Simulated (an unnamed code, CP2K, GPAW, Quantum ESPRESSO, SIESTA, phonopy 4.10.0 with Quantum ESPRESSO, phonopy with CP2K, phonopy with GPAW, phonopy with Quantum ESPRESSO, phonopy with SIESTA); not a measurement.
**SiPb (P6_3/mmc): modes at Γ in several programs**

Wanted: relaxed cell and Γ modes of SiPb (P6_3/mmc), from more than one program.

Calculated with Quantum ESPRESSO 7.5; DFT LDA, plane waves, GBRV ultrasoft pseudopotentials (first level).

The structure was built from a prototype and need not be the compound's stable phase.

### 1. The starting structure

It takes space group P6_3/mmc (No. 194, hexagonal). The conventional cell has a = 4.342 Å, b = 4.342 Å, c = 6.268 Å, α = 90.00°, β = 90.00°, γ = 120.00°. Nearest to Pb lie 3 Si at 2.51 Å. Si has 3 Pb at 2.51 Å nearest. Farther neighbours are not listed.

### 2. A probe with smearing

A cheap run with smearing and empty bands tells whether the crystal has a gap, which sets the smearing width and the k meshes later on.

This step: DFT LDA, scalar-relativistic, plane waves, PAW; PAW set soft_1 (unnamed code).

input.yaml

```yaml
crystal:
  lattice:
    - [4.34225, 0.0, 0.0]
    - [-2.17113, 3.7605, 0.0]
    - [0.0, 0.0, 6.2675]
  atoms:
    - { symbol: Pb, position: [0.333333, 0.666667, 0.25] }
    - { symbol: Pb, position: [0.666667, 0.333333, 0.75] }
    - { symbol: Si, position: [0.666667, 0.333333, 0.25] }
    - { symbol: Si, position: [0.333333, 0.666667, 0.75] }
kpoints:
  mp_grid: { grid: [6, 6, 4] }
hamiltonian:
  xc: lda
  pseudopotentials: { kind: paw, paw: { folder: soft_1 }, xc_functional: pbe }
scf:
  occupations: { method: gaussian, width: 0.1 }
output:
  forces: true
  stress: true
  eigenvalues: true
```

Command:

```console
dft run input.yaml --threads 4 --pin off --max-ram 9216MiB --backend cpu --events-out ev --progress --plain --runs-dir out
```

Numbers of over 12 decimals in the logs are rounded to 6 here.

The log of the run:

```text
Warning: the atoms were moved onto the symmetric positions of the space group found under crystal.symmetry.tolerance 1.0e-5 (fractional; no operation is sought that the atoms, as they stand in a round, miss by more than twice it, and no atom is moved by as much as it), and the run uses the moved positions. Before a round's move an operation carried an atom to 4.34e-6 Å from where it should land, the largest such dist [...]
Engine: dft, aarch64-unknown-linux-gnu
Pseudopotentials: kind: paw
Pseudopotential: Pb, paw, valence charge 14, recommended cutoff 420 eV (normal), soft_1/Pb.paw
Pseudopotential: Si, paw, valence charge 4, recommended cutoff 420 eV (normal), soft_1/Si.paw
Functional definition: SPW92
  exchange = slater_x
  correlation = pw_c
Crystal: 4 atoms, lattice volume = 102.342 Å³
Basis set: ecut = 420 eV, 2019 PW (Γ)
[...]
E_smearing   = -0.007064  (= −TS)
  E_closure    = 0.000000  (closes the sum)
  Σ components = -24422.409531   (vs F -24422.409531, Δ=0.00e0)
--- Forces (eV/Å), atoms counted from 1 ---
  atom   1  Pb     0.00000000    -0.00000000     0.00000000
  atom   2  Pb    -0.00000000     0.00000000    -0.00000000
  atom   3  Si    -0.00000000     0.00000000     0.00000000
  atom   4  Si     0.00000000    -0.00000000    -0.00000000
  max |Σ_I F_I| component: 5.78e-18 eV/Å
--- Stress (GPa, compression-positive) ---
       12.504705      -0.000000       0.000000
       -0.000000      12.504705      -0.000000
        0.000000      -0.000000      -1.898798
  P = ⅓ Tr σ = 7.7035 GPa (77.035 kbar)
--- Band table (eV; the first three rows and the last of 21) ---
  k-point 0: bands = [... 14 lower, 6.8362, 6.8362, 8.4192, 8.4192, 8.5728, 10.0014, 10.9019, 10.9019]
  k-point 1: bands = [... 14 lower, 7.0208, 7.0208, 7.6649, 8.1210, 8.1210, 9.5384, 11.0874, 11.0874]
  k-point 2: bands = [... 14 lower, 6.8693, 6.8693, 7.5179, 7.5179, 7.5179, 7.5179, 11.6327, 11.6327]
  k-point 20: bands = [... 14 lower, 4.4823, 4.4823, 9.2039, 9.2039, 9.5754, 9.5754, 12.3718, 12.3718]
[key lines of the parts left out:]
SCF converged after 7 iterations
Free energy (F): -24422.409531 eV
Fermi energy:    8.594861 eV
```

It took 1 s on 4 threads of Arm Neoverse V1, shared host; peak memory 0.36 GiB; 3.3 s of CPU time.

Numbers from this step:

| Item | Value |
| --- | --- |
| pressure | 7.704 GPa |
| volume per atom | 25.59 Å³ |
| gap on the k-mesh | 0 eV |

No gap opens on this mesh, so smearing is kept; the start stands at 7.7 GPa.

### 3. The level's own cell, Quantum ESPRESSO LDA

A level has its own equilibrium cell, which is sought here; levels that aren't relaxed below take the first one's cell. Plane waves with GBRV ultrasoft potentials: the basis doesn't move with the atoms and converges with the cutoff.

This step: DFT LDA, plane waves, GBRV ultrasoft pseudopotentials (Quantum ESPRESSO 7.5).

relax.py

```python
import os
import numpy as np
from ase.io import read, write
from ase.calculators.espresso import Espresso, EspressoProfile
from ase.constraints import FixSymmetry
from ase.optimize import BFGS
from ase.filters import FrechetCellFilter

def calculator(label):
    return Espresso(profile=EspressoProfile(command='mpirun -n 4 pw.x -nk 4', pseudo_dir=os.path.abspath('pseudo')), directory=label,
                    pseudopotentials={'Pb': 'Pb.upf', 'Si': 'Si.upf'}, kpts=(12, 12, 8),
                    input_data=dict(ecutwfc=54.0, ecutrho=324.0, occupations='smearing', smearing='fd', degauss=0.00735, conv_thr=1e-10,
                                    mixing_beta=0.7, electron_maxstep=200, tprnfor=True, tstress=True, disk_io='none'))

atoms = read('POSCAR')
atoms.set_constraint(FixSymmetry(atoms, symprec=1e-3))
atoms.calc = calculator('relax')
opt = BFGS(FrechetCellFilter(atoms), trajectory='relax.traj')
if not opt.run(fmax=0.002, steps=80):
    raise RuntimeError('relaxation not converged')
print('cell', atoms.cell.cellpar().round(4), 'volume per atom', round(atoms.get_volume() / len(atoms), 4))
```

POSCAR

```
Pb Si
 1.0000000000000000
     4.3422499999999999    0.0000000000000000    0.0000000000000000
    -2.1711299999999998    3.7605000000000000    0.0000000000000000
     0.0000000000000000    0.0000000000000000    6.2675000000000001
 Pb  Si 
   2   2
Direct
  0.3333330000000000  0.6666670000000000  0.2500000000000000
  0.6666670000000002  0.3333330000000000  0.7500000000000001
  0.6666670000000002  0.3333330000000000  0.2500000000000000
  0.3333330000000000  0.6666670000000000  0.7500000000000001
```

Command:

```console
python relax.py
```

The log of the run:

```text
[banners, grids, parts of the stress and lines that vanish by symmetry left out]
[clock times left out]
Step          Energy          fmax
BFGS:    0    -4722.322428        2.102943
BFGS:    1    -4722.445702        1.860154
BFGS:    2    -4722.960849        0.909668
BFGS:    3    -4723.038005        0.880778
[...]
BFGS:    8    -4723.144062        0.011827
BFGS:    9    -4723.144138        0.000026
cell [  4.742    4.742    5.7457  90.      90.     120.    ] volume per atom 27.9727
```

The steps of the relaxation:

| step | energy less that of the first step (eV) | volume (Å³) |
| --- | --- | --- |
| 1 | 0.0000 | 102.34 |
| 2 | -0.1233 | 103.70 |
| 3 | -0.6384 | 112.80 |
| 4 | -0.7156 | 116.92 |
| 5 | -0.7313 | 117.52 |
| 6 | -0.7700 | 117.57 |
| 7 | -0.8005 | 115.93 |
| 8 | -0.8149 | 113.93 |
| 9 | -0.8216 | 111.77 |
| 10 | -0.8217 | 111.89 |

| conventional cell, symmetrised | before | after | change |
| --- | --- | --- | --- |
| a (Å) | 4.342 | 4.742 | +9.2 % |
| b (Å) | 4.342 | 4.742 | +9.2 % |
| c (Å) | 6.268 | 5.746 | -8.3 % |
| volume (Å³/atom) | 25.59 | 27.97 | +9.3 % |

The relaxed structure:

```
CELL_PARAMETERS angstrom
4.74196 0.00000 0.00000
-2.37098 4.10666 0.00000
0.00000 0.00000 5.74575
ATOMIC_POSITIONS crystal
Pb 0.33333 0.66667 0.25000
Pb 0.66667 0.33333 0.75000
Si 0.66667 0.33333 0.25000
Si 0.33333 0.66667 0.75000
```

Numbers from this step:

```yaml
volume_per_atom: 27.97 Å³
```

The cutoff is raised for this step, since the stress converges more slowly than the forces and a low one would shrink the cell.

### 4. Forces on displaced atoms, Quantum ESPRESSO LDA (own cell)

At the zone centre all cells move alike, so single atoms of the unit cell are moved, by 0.02 Å along the few directions that symmetry leaves unlike.

forces.py

```python
import os
import numpy as np
from ase.io import read, write
from ase.calculators.espresso import Espresso, EspressoProfile
from glob import glob

def calculator(label):
    return Espresso(profile=EspressoProfile(command='mpirun -n 4 pw.x -nk 4', pseudo_dir=os.path.abspath('pseudo')), directory=label,
                    pseudopotentials={'Pb': 'Pb.upf', 'Si': 'Si.upf'}, kpts=(12, 12, 8),
                    input_data=dict(ecutwfc=40.0, ecutrho=240.0, occupations='smearing', smearing='fd', degauss=0.00735, conv_thr=1e-10,
                                    mixing_beta=0.7, electron_maxstep=200, tprnfor=True, tstress=False, disk_io='none'))

forces = []
for name in sorted(glob('POSCAR-*')):
    atoms = read(name, format='vasp')
    atoms.calc = calculator(name.replace('POSCAR', 'disp'))
    forces.append(atoms.get_forces())
    print(name, 'energy', round(atoms.get_potential_energy(), 6), 'eV  largest force', round(float(abs(forces[-1]).max()), 5), 'eV/A', flush=True)
np.save('forces.npy', np.array(forces))
```

POSCAR

```
Pb Si
 1.0000000000000000
     4.7419643802306988    0.0000000000000000    0.0000000000000000
    -2.3709821901153498    4.1066616171207171    0.0000000000000000
     0.0000000000000000    0.0000000000000000    5.7457488999999988
 Pb  Si 
   2   2
Direct
  0.3333333333333334  0.6666666666666666  0.2500000000000000
  0.6666666666666666  0.3333333333333333  0.7500000000000000
  0.6666666666666666  0.3333333333333333  0.2500000000000000
  0.3333333333333334  0.6666666666666666  0.7500000000000000
```

displace.py

```python
import phonopy
from phonopy.interface.calculator import read_crystal_structure, write_supercells_with_displacements

cell, info = read_crystal_structure('POSCAR', interface_mode='vasp')
ph = phonopy.Phonopy(cell, supercell_matrix=[1, 1, 1], primitive_matrix='P')
ph.generate_displacements(distance=0.02)
write_supercells_with_displacements('vasp', ph.supercell, ph.supercells_with_displacements)
ph.save('phonopy_disp.yaml')
print(len(ph.supercells_with_displacements), 'displaced supercells of', len(ph.supercell), 'atoms')
```

Command:

```console
python displace.py
python forces.py
```

The log of the run:

```text
POSCAR-001 energy -4723.131976 eV  largest force 0.07314 eV/A
POSCAR-002 energy -4723.131957 eV  largest force 0.07265 eV/A
```

The largest force component is 0.073 eV/Å. The forces are taken at 40 Ry, well under the cutoff of the relaxation, so they carry a larger basis error.

### 5. From forces to phonons, Quantum ESPRESSO LDA (own cell)

Forces over shifts give the constants, symmetry fills in the rest, and the drift of the forces is removed so that the acoustic modes vanish at Γ.

phonons.py

```python
import numpy as np
import phonopy

ph = phonopy.load('phonopy_disp.yaml', produce_fc=False, is_nac=False)
f = np.load('forces.npy')
ph.forces = f - f.mean(axis=1, keepdims=True)
ph.produce_force_constants()
ph.symmetrize_force_constants()
ph.run_qpoints([[0, 0, 0]])
print('THz', np.round(ph.qpoints.frequencies[0], 3))
ph.set_irreps([0, 0, 0], degeneracy_tolerance=0.05)
ph.show_irreps()
```

Command:

```console
python phonons.py
```

The log of the run:

```text
THz [-0.    -0.     0.     0.957  0.98   0.98   5.288  5.324  7.315  7.315
  7.643  7.643]

-------------------------------
  Irreducible representations
-------------------------------
q-point: [0. 0. 0.]
Point group: 6/mmm
Point group at q-point: 6/mmm

Original rotation matrices:

     1         2         3         4         5         6
 --------  --------  --------  --------  --------  --------
  1  0  0  -1  0  0   1 -1  0  -1  1  0   0 -1  0   0  1  0
  0  1  0   0 -1  0   1  0  0  -1  0  0   1 -1  0  -1  1  0
  0  0  1   0  0 -1   0  0  1   0  0 -1   0  0  1   0  0 -1

     7         8         9        10        11        12
 --------  --------  --------  --------  --------  --------
 -1  0  0   1  0  0  -1  1  0   1 -1  0   0  1  0   0 -1  0
  0 -1  0   0  1  0  -1  0  0   1  0  0  -1  1  0   1 -1  0
  0  0  1   0  0 -1   0  0  1   0  0 -1   0  0  1   0  0 -1

    13        14        15        16        17        18
 --------  --------  --------  --------  --------  --------
  0 -1  0   0  1  0  -1  0  0   1  0  0  -1  1  0   1 -1  0
 -1  0  0   1  0  0  -1  1  0   1 -1  0   0  1  0   0 -1  0
  0  0 -1   0  0  1   0  0 -1   0  0  1   0  0 -1   0  0  1

    19        20        21        22        23        24
 --------  --------  --------  --------  --------  --------
  0  1  0   0 -1  0   1  0  0  -1  0  0   1 -1  0  -1  1  0
  1  0  0  -1  0  0   1 -1  0  -1  1  0   0 -1  0   0  1  0
  0  0 -1   0  0  1   0  0 -1   0  0  1   0  0 -1   0  0  1

Transformation matrix:

 1.000  0.000  0.000
 0.000  1.000  0.000
 0.000  0.000  1.000

Rotation matrices after transformation matrix:

     E         i        C6        S3        C3        S6
 --------  --------  --------  --------  --------  --------
  1  0  0  -1  0  0   1 -1  0  -1  1  0   0 -1  0   0  1  0
  0  1  0   0 -1  0   1  0  0  -1  0  0   1 -1  0  -1  1  0
  0  0  1   0  0 -1   0  0  1   0  0 -1   0  0  1   0  0 -1

    C2        sgh       C3        S6        C6        S3
 --------  --------  --------  --------  --------  --------
 -1  0  0   1  0  0  -1  1  0   1 -1  0   0  1  0   0 -1  0
  0 -1  0   0  1  0  -1  0  0   1  0  0  -1  1  0   1 -1  0
  0  0  1   0  0 -1   0  0  1   0  0 -1   0  0  1   0  0 -1

   C2''       sgv       C2'       sgd      C2''       sgv
 --------  --------  --------  --------  --------  --------
  0 -1  0   0  1  0  -1  0  0   1  0  0  -1  1  0   1 -1  0
 -1  0  0   1  0  0  -1  1  0   1 -1  0   0  1  0   0 -1  0
  0  0 -1   0  0  1   0  0 -1   0  0  1   0  0 -1   0  0  1

    C2'       sgd      C2''       sgv       C2'       sgd
 --------  --------  --------  --------  --------  --------
  0  1  0   0 -1  0   1  0  0  -1  0  0   1 -1  0  -1  1  0
  1  0  0  -1  0  0   1 -1  0  -1  1  0   0 -1  0   0  1  0
  0  0 -1   0  0  1   0  0 -1   0  0  1   0  0 -1   0  0  1

Character table:

  1 (  -0.000): Not found. Try adjusting tolerance value in IRREPS.
    ( 3,   0.0) ( 3, 180.0) ( 2,   0.0) ( 2, 180.0) ( 0,   0.0) ( 0,   0.0)
    ( 1, 180.0) ( 1,   0.0) ( 0,   0.0) ( 0,   0.0) ( 2,   0.0) ( 2, 180.0)
    ( 1, 180.0) ( 1,   0.0) ( 1, 180.0) ( 1,   0.0) ( 1, 180.0) ( 1,   0.0)
    ( 1, 180.0) ( 1,   0.0) ( 1, 180.0) ( 1,   0.0) ( 1, 180.0) ( 1,   0.0)

  4 (   0.957): Not found. Try adjusting tolerance value in IRREPS.
    ( 3,   0.0) ( 3,   0.0) ( 2, 180.0) ( 2, 180.0) ( 0,   0.0) ( 0,   0.0)
    ( 1,   0.0) ( 1,   0.0) ( 0,   0.0) ( 0,   0.0) ( 2, 180.0) ( 2, 180.0)
    ( 1, 180.0) ( 1, 180.0) ( 1,   0.0) ( 1,   0.0) ( 1, 180.0) ( 1, 180.0)
    ( 1,   0.0) ( 1,   0.0) ( 1, 180.0) ( 1, 180.0) ( 1,   0.0) ( 1,   0.0)

  7 (   5.288): Not found. Try adjusting tolerance value in IRREPS.
    ( 2,   0.0) ( 0,   0.0) ( 0,   0.0) ( 2, 180.0) ( 2,   0.0) ( 0,   0.0)
    ( 0,   0.0) ( 2, 180.0) ( 2,   0.0) ( 0,   0.0) ( 0,   0.0) ( 2, 180.0)
    ( 2, 180.0) ( 0,   0.0) ( 0,   0.0) ( 2,   0.0) ( 2, 180.0) ( 0,   0.0)
    ( 0,   0.0) ( 2,   0.0) ( 2, 180.0) ( 0,   0.0) ( 0,   0.0) ( 2,   0.0)

  9 (   7.315): E1u
    ( 2,   0.0) ( 2, 180.0) ( 1,   0.0) ( 1, 180.0) ( 1, 180.0) ( 1,   0.0)
    ( 2, 180.0) ( 2,   0.0) ( 1, 180.0) ( 1,   0.0) ( 1,   0.0) ( 1, 180.0)
    ( 0,   0.0) ( 0,   0.0) ( 0,   0.0) ( 0,   0.0) ( 0,   0.0) ( 0,   0.0)
    ( 0,   0.0) ( 0,   0.0) ( 0,   0.0) ( 0,   0.0) ( 0,   0.0) ( 0,   0.0)

 11 (   7.643): E2g
    ( 2,   0.0) ( 2,   0.0) ( 1, 180.0) ( 1, 180.0) ( 1, 180.0) ( 1, 180.0)
    ( 2,   0.0) ( 2,   0.0) ( 1, 180.0) ( 1, 180.0) ( 1, 180.0) ( 1, 180.0)
    ( 0,   0.0) ( 0,   0.0) ( 0,   0.0) ( 0,   0.0) ( 0,   0.0) ( 0,   0.0)
    ( 0,   0.0) ( 0,   0.0) ( 0,   0.0) ( 0,   0.0) ( 0,   0.0) ( 0,   0.0)
```

Numbers from this step:

```
highest optical zone-centre mode (no LO-TO term) : 254.9 cm⁻¹
lowest optical zone-centre mode                  : 31.92 cm⁻¹
```

No LO-TO term; unit eigenvectors of the mass-weighted matrix. The modes at Γ (shares of kinetic energy by element, %):

| mode | frequency (cm⁻¹) | Pb % | Si % |
| --- | --- | --- | --- |
| 1 | 0.0 | 88 | 12 |
| 2 | 0.0 | 88 | 12 |
| 3 | 0.0 | 88 | 12 |
| 4 | 31.9 | 89 | 11 |
| 5 | 32.7 | 89 | 11 |
| 6 | 32.7 | 89 | 11 |
| 7 | 176.4 | 12 | 88 |
| 8 | 177.6 | 11 | 89 |
| 9 | 244.0 | 12 | 88 |
| 10 | 244.0 | 12 | 88 |
| 11 | 254.9 | 11 | 89 |
| 12 | 254.9 | 11 | 89 |

Displacements in mode 4 (31.9 cm⁻¹), the largest set to 1:
```
Pb1  0.00  0.00  1.00
Pb2  0.00  0.00 -1.00
Si3  0.00  0.00 -0.98
Si4  0.00  0.00  0.98
```

Displacements in mode 12 (254.9 cm⁻¹), the largest set to 1:
```
Pb1 -0.13  0.01  0.00
Pb2  0.13 -0.01  0.00
Si3  1.00 -0.07  0.00
Si4 -1.00  0.07  0.00
```

The lowest optical mode at Γ lies at 32 cm⁻¹.

### 6. Forces on displaced atoms, GPAW LDA

Plane waves don't move with the atoms and converge with the cutoff; the PAW setups add fixed atomic parts.

This step: DFT LDA, scalar-relativistic, plane waves, GPAW PAW setups (GPAW 26.7.0).

forces.py

```python
import os
import numpy as np
from ase.io import read, write
from gpaw import GPAW, PW, FermiDirac
from glob import glob
from ase.parallel import parprint, world

def calculator(label):
    return GPAW(mode=PW(500), xc='LDA', kpts={'size': (12, 12, 8), 'gamma': True}, occupations=FermiDirac(0.1),
                convergence={'forces': 1e-4, 'density': 1e-7}, maxiter=200, txt=label + '.txt')

forces = []
for name in sorted(glob('POSCAR-*')):
    atoms = read(name, format='vasp')
    atoms.calc = calculator(name.replace('POSCAR', 'disp'))
    forces.append(atoms.get_forces())
    parprint(name, 'energy', round(atoms.get_potential_energy(), 6), 'eV  largest force', round(float(abs(forces[-1]).max()), 5), 'eV/A', flush=True)
if world.rank == 0:
    np.save('forces.npy', np.array(forces))
```

POSCAR is that of step 4.

displace.py is that of step 4.

Command:

```console
python displace.py
mpirun -n 4 gpaw python forces.py
```

The log of the run:

```text
POSCAR-001 energy -18.562401 eV  largest force 0.07322 eV/A
POSCAR-002 energy -18.562436 eV  largest force 0.07277 eV/A
```

Worked out from the results:

```yaml
net_force_left_over_by_displaced_cell: 2.00e-5, 1.00e-5 eV/Å
```

The largest force component is 0.073 eV/Å.

(Part 1 of 3 ends here.)

[Host names and launcher messages were left out of these logs when they were recorded.]

[Logs are printed without paths, hosts, clocks, repeated set-up lines and the standing remarks that a program may print on its own settings, such as how far it seeks lower states.]

[Hosts, paths, dates, database ids (printed as entryN), source tags and the programs' standing remarks are cut or masked in the printed files.]
